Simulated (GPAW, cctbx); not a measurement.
# How far are the atoms of BiW3 from free atoms?

Question: by how much does bonding change the X-ray structure factors of BiW3, how firmly does DFT give the change, and what does a routine refinement make of it?

The start was made by putting kin elements into a known structure type; the compound need not exist, or be stable, in this form. All numbers below are calculated.

## 1. Relax the structure

The density hangs on the geometry, so cell and atoms are relaxed first, with the symmetry held. The cutoff is set higher than for the density because stress converges slowly with plane waves.

Settings: GPAW 26.7.0, PBE, 570 eV, 4×4×4 k-points, Fermi–Dirac width 0.1 eV, BFGS to 0.03 eV/Å.

```text
cell
1.0
     4.415000000    0.000000000    0.000000000
     0.000000000    4.415000000    0.000000000
     0.000000000    0.000000000    4.415000000
Bi W
1 3
Direct
0.000000000 0.000000000 0.000000000
0.500000000 0.000000000 0.500000000
0.500000000 0.500000000 0.000000000
0.000000000 0.500000000 0.500000000
```

```console
$ OMP_NUM_THREADS=1 mpirun -n 4 gpaw python run.py > gpaw.log
```

```text
BFGS:    0      -33.823701        3.271577
BFGS:    1      -34.246142        2.752470
BFGS:    2      -35.043311        0.683590
BFGS:    3      -35.082785        0.158060
BFGS:    4      -35.085037        0.006173
cell  4.1610 4.1610 4.1610  90.00 90.00 90.00
volume 72.044 A^3, largest force 0.000 eV/A, largest stress 0.05 GPa
```

The cell moved far, while the k-mesh and basis were chosen for the start, so the final shape may be somewhat biased.

After 4 steps the volume has changed by -16.3 % and the energy by -1.261 eV; the largest stress left is 0.05 GPa. It took 23 s on 4 cores of Arm Neoverse V2 (shared host), peak memory 0.79 GiB.

Relaxed structure: Pm-3m (no. 221), a = 4.1610 Å, b = 4.1610 Å, c = 4.1610 Å, α = 90.00°, β = 90.00°, γ = 90.00°.

| atom | mult. | x | y | z |
| --- | --- | --- | --- | --- |
| Bi1 | 1 | 0 | 0 | 0 |
| W1 | 3 | 1/2 | 0 | 1/2 |

## 2. The all-electron density

X-rays see the whole electron density, so the PAW density is rebuilt with its core regions. Subtracting spherical free atoms from the same code cancels the cores and leaves the deformation density Δρ, the part due to bonding.

Settings: PBE, 450 eV, 6×6×6 k-points, Fermi–Dirac width 0.1 eV; primitive cell of 4 atoms.

```console
$ OMP_NUM_THREADS=1 mpirun -n 4 gpaw python run.py > gpaw.log
```

```text
|iter:   1|       0s |  -35.483388 | +0.03 |       |
|iter:   2|       0s |  -35.379899 | -2.24 | -1.33 |
|iter:   3|       1s |  -34.989698 | -1.38 | -1.36 |
...
|iter:   8|       3s |  -34.863941c| -5.93 | -4.01c|
|iter:   9|       4s |  -34.863941c| -7.00 | -4.60c|
|iter:  10|       4s |  -34.863940c| -8.01c| -5.24c|
```

```text
grid (42, 42, 42)  electrons 305.000  moved by bonding 1.120 e
deformation density beyond 0.5 A of the nuclei: max 0.110, min -0.213 e/A^3
atom        x       y       z   Voronoi charge  moment
Bi1    0.0000  0.0000  0.0000      0.178       0.00
W 2    0.5000  0.0000  0.5000     -0.059       0.00
W 3    0.5000  0.5000  0.0000     -0.059       0.00
W 4    0.0000  0.5000  0.5000     -0.059       0.00
mean inner potential of superposed free atoms 33.448 V
total magnetic moment 0.000 muB
```

Deformation density in a plane through the shortest contact of the Bi atom at the origin, in 0.01 e/Å³ (clipped at ±99); x from -1.6 to 4.5 Å, y from 2.4 down to -2.4 Å:

```text
  0  -2  -3   2 -19   4  -4  -1   0  -5  -6  -2  -6  -5  -1  -1
  0   0  -1  -7 -14  -5   0   0   0  -2  -4  -4  -4  -3   0   0
  0   0   0  -1  -3  -1   0   0   0   0   0   0   0   0   0   0
  0   0  -1  -1  -1  -1  -1   0   0   0  -2  -6  -3   0   0   0
  0  -1  -4  -5  -5  -5  -3   0   0  -1  -5 -18  -7  -1   0   0
 -1  -1  -5  -3   .  -5  -5  -1  -2  -7   6   .   5  -6  -3   0
 -3  -2  -5   .   .   .  -4  -1  -4 -17   .   .   . -19  -6  -1
 -1  -1  -5  -3   .  -5  -5  -1  -2  -7   6   .   5  -6  -3   0
  0  -1  -4  -5  -5  -5  -3   0   0  -1  -5 -18  -7  -1   0   0
  0   0  -1  -1  -1  -1  -1   0   0   0  -2  -6  -3   0   0   0
  0   0   0  -1  -3  -1   0   0   0   0   0   0   0   0   0   0
  0   0  -1  -7 -14  -5   0   0   0  -2  -4  -4  -4  -3   0   0
  0  -2  -3   2 -19   4  -4  -1   0  -5  -6  -2  -6  -5  -1  -1
```

Atoms in or within 0.15 Å of the plane: Bi (0.0, 0.0), W (2.9, 0.0) Å. Dots mark points within about 0.45 Å of a nucleus; large values next to them are atomic features.

W gains most (-0.06 e) and Bi loses most (+0.18 e), as electronegativity suggests. Along the shortest contact from the Bi atom at the map's origin, Bi–W at 2.94 Å, Δρ is -0.01 e/Å³ at the midpoint: little piles up between the atoms. At the midpoints of other shortest contacts it is +0.06 (W–W, 2.94 Å) e/Å³. Point values carry grid noise of about 0.01 e/Å³. The run needed 10 iterations, 9.5 s.

## 3. From the density to structure factors

The Fourier components of Δρ, added to those of the free atoms, give the static X-ray structure factors; the Mott–Bethe relation turns them into the Fourier components V of the potential that fast electrons feel.

```text
static structure factors of the conventional cell: F in electrons, V (Mott-Bethe) in volts
   h  k  l      d  |F| table  |F| free   |F| DFT   change   |V| free  |V| DFT  change %
   0  1  0  4.1610     8.475     8.453     8.223   -0.229     0.603    0.856     41.9
   0  1  1  2.9423     8.023     8.026     8.024   -0.002     0.537    0.538      0.2
   1  1  1  2.4024   255.272   255.017   254.659   -0.359    18.353   18.484      0.7
   0  2  0  2.0805   245.911   245.565   245.064   -0.501    16.367   16.505      0.8
   0  2  1  1.8609     7.068     7.181     7.354    0.173     0.401    0.363     -9.5
   1  2  1  1.6987     6.880     6.995     7.033    0.038     0.368    0.361     -1.9
   0  2  2  1.4711   218.416   218.128   218.293    0.165    11.962   11.939     -0.2
   1  2  2  1.3870     6.531     6.591     6.422   -0.168     0.295    0.315      7.0
   0  3  0  1.3870     6.531     6.591     6.390   -0.201     0.295    0.319      8.3
   0  3  1  1.3158     6.452     6.489     6.454   -0.036     0.277    0.280      1.4
   1  3  1  1.2546   203.500   203.354   203.461    0.108    10.179   10.168     -0.1
   2  2  2  1.2012   199.232   199.115   199.263    0.148     9.720    9.706     -0.1
   0  3  2  1.1541     6.249     6.247     6.331    0.084     0.233    0.226     -3.1
   1  3  2  1.1121     6.189     6.182     6.286    0.104     0.222    0.214     -3.7
```

The largest X-ray change is -0.50 e on 020, 0.2 % of |F|. For electrons V goes as (Z − F)/g², so a change of F counts against Z − F, which is small at low angle and wherever the atoms' terms cancel: |V| of 010 moves by +41.9 % (0.60 to 0.86 V) against -2.7 % in |F|. The tabulated Hartree–Fock atoms differ from the free DFT atoms by up to 0.35 e, so the choice of reference atom matters too.

## 4. The functional ladder

The same geometry is run with other functionals, to see whether the bonding signal is larger than the spread between approximations. Free atoms are LDA for LDA and PBE otherwise; meta-GGAs and hybrids keep PBE cores. Any other changed setting is in the row's label.

```
 run  ΔF 020 (e)  ΔF 111 (e)  ΔF 010 (e)  q(W) (e)  moved (e)   time
 PBE      -0.501      -0.359      -0.229    -0.059      1.120  9.5 s
 LDA      -0.493      -0.337      -0.226    -0.058      1.057  9.2 s
SCAN      -0.527      -0.361      -0.221    -0.043      1.239   23 s
```

At the base's settings ΔF(020) spans -0.527 to -0.493 e, a spread of 7 % of the PBE value; over the three listed reflections the spread is at most 7 %, so sign and size hold across the functionals. Times are from shared hosts.

## 5. What a spherical-atom refinement makes of it

Routine crystallography fits spherical atoms. To see the bias, intensities are simulated from tabulated atoms plus the DFT change ΔF, so that bonding alone can misfit (3286 reflections of the full sphere, merged to the counts below, to 0.45 Å, 1.5 % proportional noise plus counting noise, assumed isotropic U as listed, Δρ smeared by the mean U) and refined with cctbx over different ranges.

```csv
range,data,R1,GooF,U Bi1 (true 0.0021),U W1 (true 0.0022),largest shift (Å),"Δρ max, min (e/Å³)"
all data,116,0.0030,0.99,0.0021,0.0022,0.0000,"0.42, -0.54"
"low resolution, d > 0.84",24,0.0028,1.02,0.0022,0.0023,0.0000,"0.16, -0.31"
"high order, d < 0.75",83,0.0030,1.00,0.0021,0.0022,0.0000,"0.36, -0.50"
"occupancies free, d > 0.7",39,0.0027,0.94,0.0021,0.0022,0.0000,"0.20, -0.34"
```

With all data GooF is 0.99, so at this noise the bonding hardly shows; the top residual peak, near noise level, lies 1.78 Å from W and 1.78 Å from W. No U is off by more than 3 s.u. at low resolution. Symmetry fixes every coordinate, so the shifts are zero by construction. With Bi1 held at 1 and the scale free, the other occupancies refine to W1 0.999(0.001), within three s.u. of full.

## 6. Answer

Bonding moves 1.12 e in the primitive cell of BiW3 and changes the structure factors of the conventional cell in the table above by at most 0.50 e (020, 0.2 %), and among reflections above 2 % of the strongest by up to 3.0 % (030). The shortest bond, Bi–W, has Δρ = -0.01 e/Å³ at its midpoint. At the base's settings ΔF(020) spans -0.527 to -0.493 e, a spread of 7 % of the PBE value; over the three listed reflections the spread is at most 7 %, so sign and size hold across the functionals. With all data GooF is 0.99, so at this noise the bonding hardly shows. Limits: static density, frozen cores, no spin–orbit coupling.

[Outputs are excerpts: Python notices, other lines and further rows are left out; steps that failed or that the build refused (PBEsol, TPSS) are not shown.]

[Logs are printed without paths, hosts, clocks, repeated set-up lines and the standing remarks that a program may print on its own settings, such as how far it seeks lower states.]
